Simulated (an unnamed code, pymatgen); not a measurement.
## Ca2La: calculated diffraction lines

Space group P-3m1 (no. 164), a = 6.1427 Å, c = 3.6707 Å.

| site | atom | x | y | z |
| --- | --- | --- | --- | --- |
| 1a | La | 0 | 0 | 0 |
| 2d | Ca | 2/3 | 1/3 | 0.6120 |

A made-up structure: cell and coordinates come from a PBE relaxation of a made-up starting structure.

Give the powder pattern for neutrons of λ = 1.5402 Å, 2θ from 5° to 80° (the 25 strongest lines; no thermal factor).

```tsv
2θ (°)	d (Å)	I	hkl
16.647	5.3197	11.3	100
24.221	3.6707	0.2	001
29.042	3.0713	95.9	110
29.534	3.0213	100.0	011
33.659	2.6599	2.9	200
38.165	2.3556	0.4	111
41.899	2.1538	52.6	201
45.040	2.0107	3.5	210
49.617	1.8354	3.7	002
51.480	1.7732	34.3	300
51.787	1.7634	73.2	121
52.701	1.7350	25.6	102
57.673	1.5967	0.2	301
58.523	1.5755	17.2	112
60.195	1.5357	26.8	220
61.299	1.5106	20.2	022
62.926	1.4754	2.0	310
65.857	1.4167	0.2	221
68.463	1.3690	48.0	311
69.237	1.3555	34.0	212
70.768	1.3299	0.9	400
74.296	1.2753	12.3	302
76.033	1.2504	21.0	041
78.010	1.2236	3.5	003
78.249	1.2204	1.5	320
```

The strongest lines are 011 at 29.53°, 110 at 29.04° and 121 at 51.79°. These are simulated lines (pymatgen; kinematic powder neutron diffraction, constant wavelength, bound coherent scattering lengths of natural elements, Lorentz factor 1/(sin² θ cos θ), nuclear scattering alone). In this Laue class inequivalent planes fall at the same angle; a line is named by one strong member, which may differ between radiations.

Wall times of the underlying runs (Ca2La), all on 4 threads of Arm Neoverse V1, shared host:

| program | run | level | atoms | k-mesh | cutoff | wall time |
| --- | --- | --- | --- | --- | --- | --- |
| pymatgen | neutron powder pattern | – | – | – | – | 1.8 s |
| unnamed code | cell relaxation | PBE | 3 | 6×6×7 | 420 eV | 10 s |

[Logs are printed without paths, hosts, clocks, repeated set-up lines and the standing remarks that a program may print on its own settings, such as how far it seeks lower states.]

[A formula made up here can match a known compound.]
